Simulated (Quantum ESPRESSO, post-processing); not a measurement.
# 2H-WTe2, 1 layer: a series in biaxial strain, part 2 of 2

What law, if any, do the results for 2H-WTe2, 1 layer follow against biaxial strain?

Quantum ESPRESSO 7.5; plane-wave DFT, PBE, GBRV ultrasoft pseudopotentials.

So far. Step 12 (Relaxation with pw.x, 3 %): The relaxation lowers the energy by 8 meV an atom.

**13. SCF with pw.x, 3 %**

File m7.scf.in:

```
&control
  prefix = 'm7.scf'
  outdir = './out'
  pseudo_dir = './pseudo'
  calculation = 'scf'
  tprnfor = .true.
/
&system
  ibrav = 0
  nat = 3
  ntyp = 2
  ecutwfc = 40
  ecutrho = 200
  occupations = 'smearing'
  smearing = 'fd'
  degauss = 0.002
  nbnd = 17
/
&electrons
  conv_thr = 1e-09
  mixing_beta = 0.4
  electron_maxstep = 120
  mixing_mode = 'plain'
/
ATOMIC_SPECIES
  Te  127.6000  te_pbe_v1.uspp.F.UPF
  W   183.8400  w_pbe_v1.2.uspp.F.UPF
CELL_PARAMETERS angstrom
  3.67427471000000 0.00000000000000 0.00000000000000
  -1.83713735500000 3.18201523952000 0.00000000000000
  0.00000000000000 0.00000000000000 18.98363184400000
ATOMIC_POSITIONS crystal
  Te  0.333333333300 0.666666666700 0.406359469300
  W   0.000000000000 0.000000000000 0.500000000000
  Te  0.333333333300 0.666666666700 0.593640530700
K_POINTS automatic
  12 12 1 0 0 0
```

Run with:

```console
$ OMP_NUM_THREADS=1 mpirun -n 4 pw.x -nk 4 -in m7.scf.in > m7.scf.out
```

Run time: 19 s. Hardware: 4 MPI ranks of Arm Neoverse V1, shared host; peak memory 0.74 GiB.

Read from the output:

* free energy: -2886.2812 eV
* Fermi energy: 0.7425 eV
* valence top, on the run's zero: 0.3538 eV
* conduction bottom, on the run's zero: 1.131 eV
* gap by band count: 0.7773 eV

**14. SCF with pw.x, 3 %**

Level of this step: plane-wave DFT, PBE, PseudoDojo fully relativistic norm-conserving pseudopotentials (Quantum ESPRESSO 7.5).

m7.soc.in, as its differences from the input of step 13:

```diff
@@ -1,3 +1,3 @@
 &control
-  prefix = 'm7.scf'
+  prefix = 'm7.soc'
   outdir = './out'
@@ -11,4 +11,4 @@
   ntyp = 2
-  ecutwfc = 40
-  ecutrho = 200
+  ecutwfc = 68
+  ecutrho = 272
   occupations = 'smearing'
@@ -16,6 +16,8 @@
   degauss = 0.002
-  nbnd = 17
+  noncolin = .true.
+  lspinorb = .true.
+  nbnd = 52
 /
 &electrons
-  conv_thr = 1e-09
+  conv_thr = 1e-07
   mixing_beta = 0.4
@@ -25,4 +27,4 @@
 ATOMIC_SPECIES
-  Te  127.6000  te_pbe_v1.uspp.F.UPF
-  W   183.8400  w_pbe_v1.2.uspp.F.UPF
+  Te  127.6000  Te.dojo-fr-pbe-0.4-standard.upf
+  W   183.8400  W.dojo-fr-pbe-0.4-standard.upf
 CELL_PARAMETERS angstrom
@@ -36,2 +38,2 @@
 K_POINTS automatic
-  12 12 1 0 0 0
+  6 6 1 0 0 0
```

Run with:

```console
$ OMP_NUM_THREADS=1 mpirun -n 4 pw.x -nk 2 -in m7.soc.in > m7.soc.out
```

It took 69 s on 4 MPI ranks; peak memory 0.94 GiB; 4.6 min of CPU time.

Read from the output:

* free energy: -7772.1595 eV
* Fermi energy: 1.752 eV
* valence top, on the run's zero: 1.521 eV
* conduction bottom, on the run's zero: 1.989 eV
* gap by band count: 0.4674 eV

**15. Relaxation with pw.x, 4 %**

Level of this step: plane-wave DFT, PBE, GBRV ultrasoft pseudopotentials (Quantum ESPRESSO 7.5).

File m8.relax.in:

```
&control
  prefix = 'm8.relax'
  outdir = './out'
  pseudo_dir = './pseudo'
  nstep = 40
  forc_conv_thr = 0.0003
  calculation = 'relax'
  tstress = .true.
/
&system
  ibrav = 0
  nat = 3
  ntyp = 2
  ecutwfc = 50
  ecutrho = 250
  occupations = 'smearing'
  smearing = 'fd'
  degauss = 0.002
/
&electrons
  conv_thr = 1e-09
  mixing_beta = 0.4
  electron_maxstep = 120
  mixing_mode = 'plain'
/
&ions
/
ATOMIC_SPECIES
  Te  127.6000  te_pbe_v1.uspp.F.UPF
  W   183.8400  w_pbe_v1.2.uspp.F.UPF
CELL_PARAMETERS angstrom
  3.70994728000000 0.00000000000000 0.00000000000000
  -1.85497364000000 3.21290859136000 0.00000000000000
  0.00000000000000 0.00000000000000 18.98363184400000
ATOMIC_POSITIONS crystal
  Te  0.333333333300 0.666666666700 0.404200749900
  W   0.000000000000 0.000000000000 0.500000000000
  Te  0.333333333300 0.666666666700 0.595799250100
K_POINTS automatic
  12 12 1 0 0 0
```

Run with:

```console
$ OMP_NUM_THREADS=1 mpirun -n 4 pw.x -nk 4 -in m8.relax.in > m8.relax.out
```

It took 96 s on 4 MPI ranks; peak memory 1 GiB.

Relaxation path:

| step | energy less that of the first step (eV) | largest force (eV/Å) |
| --- | --- | --- |
| 1 | 0.0000 | 0.7060 |
| 2 | -0.0179 | 0.5258 |
| 3 | -0.0314 | 0.3189 |
| 4 | -0.0390 | 0.0092 |
| 5 | -0.0390 | 0.0003 |

The atoms that moved most (Å):

| atom | dx | dy | dz | length |
| --- | --- | --- | --- | --- |
| Te1 | 0.000 | 0.000 | 0.054 | 0.054 |
| Te3 | 0.000 | 0.000 | -0.054 | 0.054 |

Final coordinates:

```xyz
3
Lattice="3.7099 0.0000 0.0000 -1.8550 3.2129 0.0000 0.0000 0.0000 18.9836" Properties=species:S:1:pos:R:3
Te    0.0000    2.1419    7.7270
W     0.0000    0.0000    9.4918
Te    0.0000    2.1419   11.2566
```

The relaxation lowers the energy by 13 meV an atom.

This step gave:

| Quantity | Value |
| --- | --- |
| free energy | -2886.3082 eV |
| Fermi energy | 0.5698 eV |

**16. Self-consistent run, 4 %**

File m8.scf.in:

```
&control
  prefix = 'm8.scf'
  outdir = './out'
  pseudo_dir = './pseudo'
  calculation = 'scf'
  tprnfor = .true.
/
&system
  ibrav = 0
  nat = 3
  ntyp = 2
  ecutwfc = 40
  ecutrho = 200
  occupations = 'smearing'
  smearing = 'fd'
  degauss = 0.002
  nbnd = 17
/
&electrons
  conv_thr = 1e-09
  mixing_beta = 0.4
  electron_maxstep = 120
  mixing_mode = 'plain'
/
ATOMIC_SPECIES
  Te  127.6000  te_pbe_v1.uspp.F.UPF
  W   183.8400  w_pbe_v1.2.uspp.F.UPF
CELL_PARAMETERS angstrom
  3.70994728000000 0.00000000000000 0.00000000000000
  -1.85497364000000 3.21290859136000 0.00000000000000
  0.00000000000000 0.00000000000000 18.98363184400000
ATOMIC_POSITIONS crystal
  Te  0.333333333300 0.666666666700 0.407035789100
  W   0.000000000000 0.000000000000 0.500000000000
  Te  0.333333333300 0.666666666700 0.592964210900
K_POINTS automatic
  12 12 1 0 0 0
```

Run with:

```console
$ OMP_NUM_THREADS=1 mpirun -n 4 pw.x -nk 4 -in m8.scf.in > m8.scf.out
```

Wall time 18 s (4 MPI ranks); peak memory 0.64 GiB.

Numbers from this step:

```
free energy                          : -2886.2372 eV
Fermi energy                         : 0.5693 eV
valence top, on the run's zero       : 0.2140 eV
conduction bottom, on the run's zero : 0.9240 eV
gap by band count                    : 0.7100 eV
```

**17. Ground state, 4 %**

Level of this step: plane-wave DFT, PBE, PseudoDojo fully relativistic norm-conserving pseudopotentials (Quantum ESPRESSO 7.5).

m8.soc.in, as its differences from the input of step 16:

```diff
@@ -1,3 +1,3 @@
 &control
-  prefix = 'm8.scf'
+  prefix = 'm8.soc'
   outdir = './out'
@@ -11,4 +11,4 @@
   ntyp = 2
-  ecutwfc = 40
-  ecutrho = 200
+  ecutwfc = 68
+  ecutrho = 272
   occupations = 'smearing'
@@ -16,6 +16,8 @@
   degauss = 0.002
-  nbnd = 17
+  noncolin = .true.
+  lspinorb = .true.
+  nbnd = 52
 /
 &electrons
-  conv_thr = 1e-09
+  conv_thr = 1e-07
   mixing_beta = 0.4
@@ -25,4 +27,4 @@
 ATOMIC_SPECIES
-  Te  127.6000  te_pbe_v1.uspp.F.UPF
-  W   183.8400  w_pbe_v1.2.uspp.F.UPF
+  Te  127.6000  Te.dojo-fr-pbe-0.4-standard.upf
+  W   183.8400  W.dojo-fr-pbe-0.4-standard.upf
 CELL_PARAMETERS angstrom
@@ -36,2 +38,2 @@
 K_POINTS automatic
-  12 12 1 0 0 0
+  6 6 1 0 0 0
```

Run with:

```console
$ OMP_NUM_THREADS=1 mpirun -n 4 pw.x -nk 2 -in m8.soc.in > m8.soc.out
```

The job ended after 71 s (4 MPI ranks; peak memory 0.95 GiB; 4.7 min of CPU time).

This step gave:

* free energy: -7772.1148 eV
* Fermi energy: 1.567 eV
* valence top, on the run's zero: 1.370 eV
* conduction bottom, on the run's zero: 1.771 eV
* gap by band count: 0.4004 eV

**18. The series side by side**

The series in one table, energies over the lowest:

| biaxial strain | energy (eV) | gap along the path (eV) | upper vacuum level over the valence top of the mesh (eV) | lower vacuum level over that top (eV) | gap with spin-orbit coupling (eV) |
| --- | --- | --- | --- | --- | --- |
| -4 % | 0.1298 | 1.092 | 4.5 | 4.5 | 0.7977 |
| -3 % | 0.0726 | 1.133 | 4.528 | 4.529 | 0.8262 |
| -2 % | 0.0325 | 1.174 | 4.561 | 4.561 | 0.8537 |
| -1 % | 0.0087 | 1.155 | 4.598 | 4.598 | 0.8314 |
| 0 % | 0.0000 | 1.043 | 4.638 | 4.638 | 0.7271 |
| 1 % | 0.0056 | 0.9437 | 4.682 | 4.682 | 0.631 |
| 2 % | 0.0247 | 0.8551 | 4.729 | 4.729 | 0.5445 |
| 3 % | 0.0566 | 0.7773 | 4.78 | 4.78 | 0.4678 |
| 4 % | 0.1006 | 0.71 | 4.832 | 4.832 | 0.4006 |

**19. Worked from the printed numbers**

A parabola through the energies within ±2 % has E = 71.52 eV × ε² -0.189 eV × ε; for the curvature, over A = 11.020 Å² this is 71.52 × 1/11.020 × 16.02 = 104 N/m.

**20. What came out**

| Quantity | Value |
| --- | --- |
| C11 + C12 | 104 N/m |
| gap along the path, at -4 % and at 4 % | 1.09, 0.71 eV |
| upper vacuum level over the valence top of the mesh, at -4 % and at 4 % | 4.50, 4.83 eV |
| lower vacuum level over that top, at -4 % and at 4 % | 4.50, 4.83 eV |
| gap with spin-orbit coupling, at -4 % and at 4 % | 0.80, 0.40 eV |

What this shows: The series holds 9 members; C11 + C12: 104 N/m (PBE, GBRV ultrasoft). The energy is lowest near zero strain. From -4 % to 4 % the gap along the path goes from 1.09 to 0.71 eV by way of 1.17 at -2 %. From -4 % to 4 % the upper vacuum level over the valence top of the mesh rises from 4.50 to 4.83 eV. From -4 % to 4 % the lower vacuum level over that top rises from 4.50 to 4.83 eV. From -4 % to 4 % the gap with spin-orbit coupling goes from 0.80 to 0.40 eV by way of 0.85 at -2 %. Semilocal gaps are too small; the 1×1 cell can't ripple over many cells under compression as a free sheet would.

[Logs are printed without paths, hosts, clocks, repeated set-up lines and the standing remarks that a program may print on its own settings, such as how far it seeks lower states.]

[Hosts, paths, dates, database ids (printed as entryN), source tags and the programs' standing remarks are cut or masked in the printed files.]

[Maps of the electrostatic potential energy from the unnamed code leave out the sawtooth potential of an applied field or a dipole correction, so their vacuum need not be flat; planar profiles and work functions include it.]
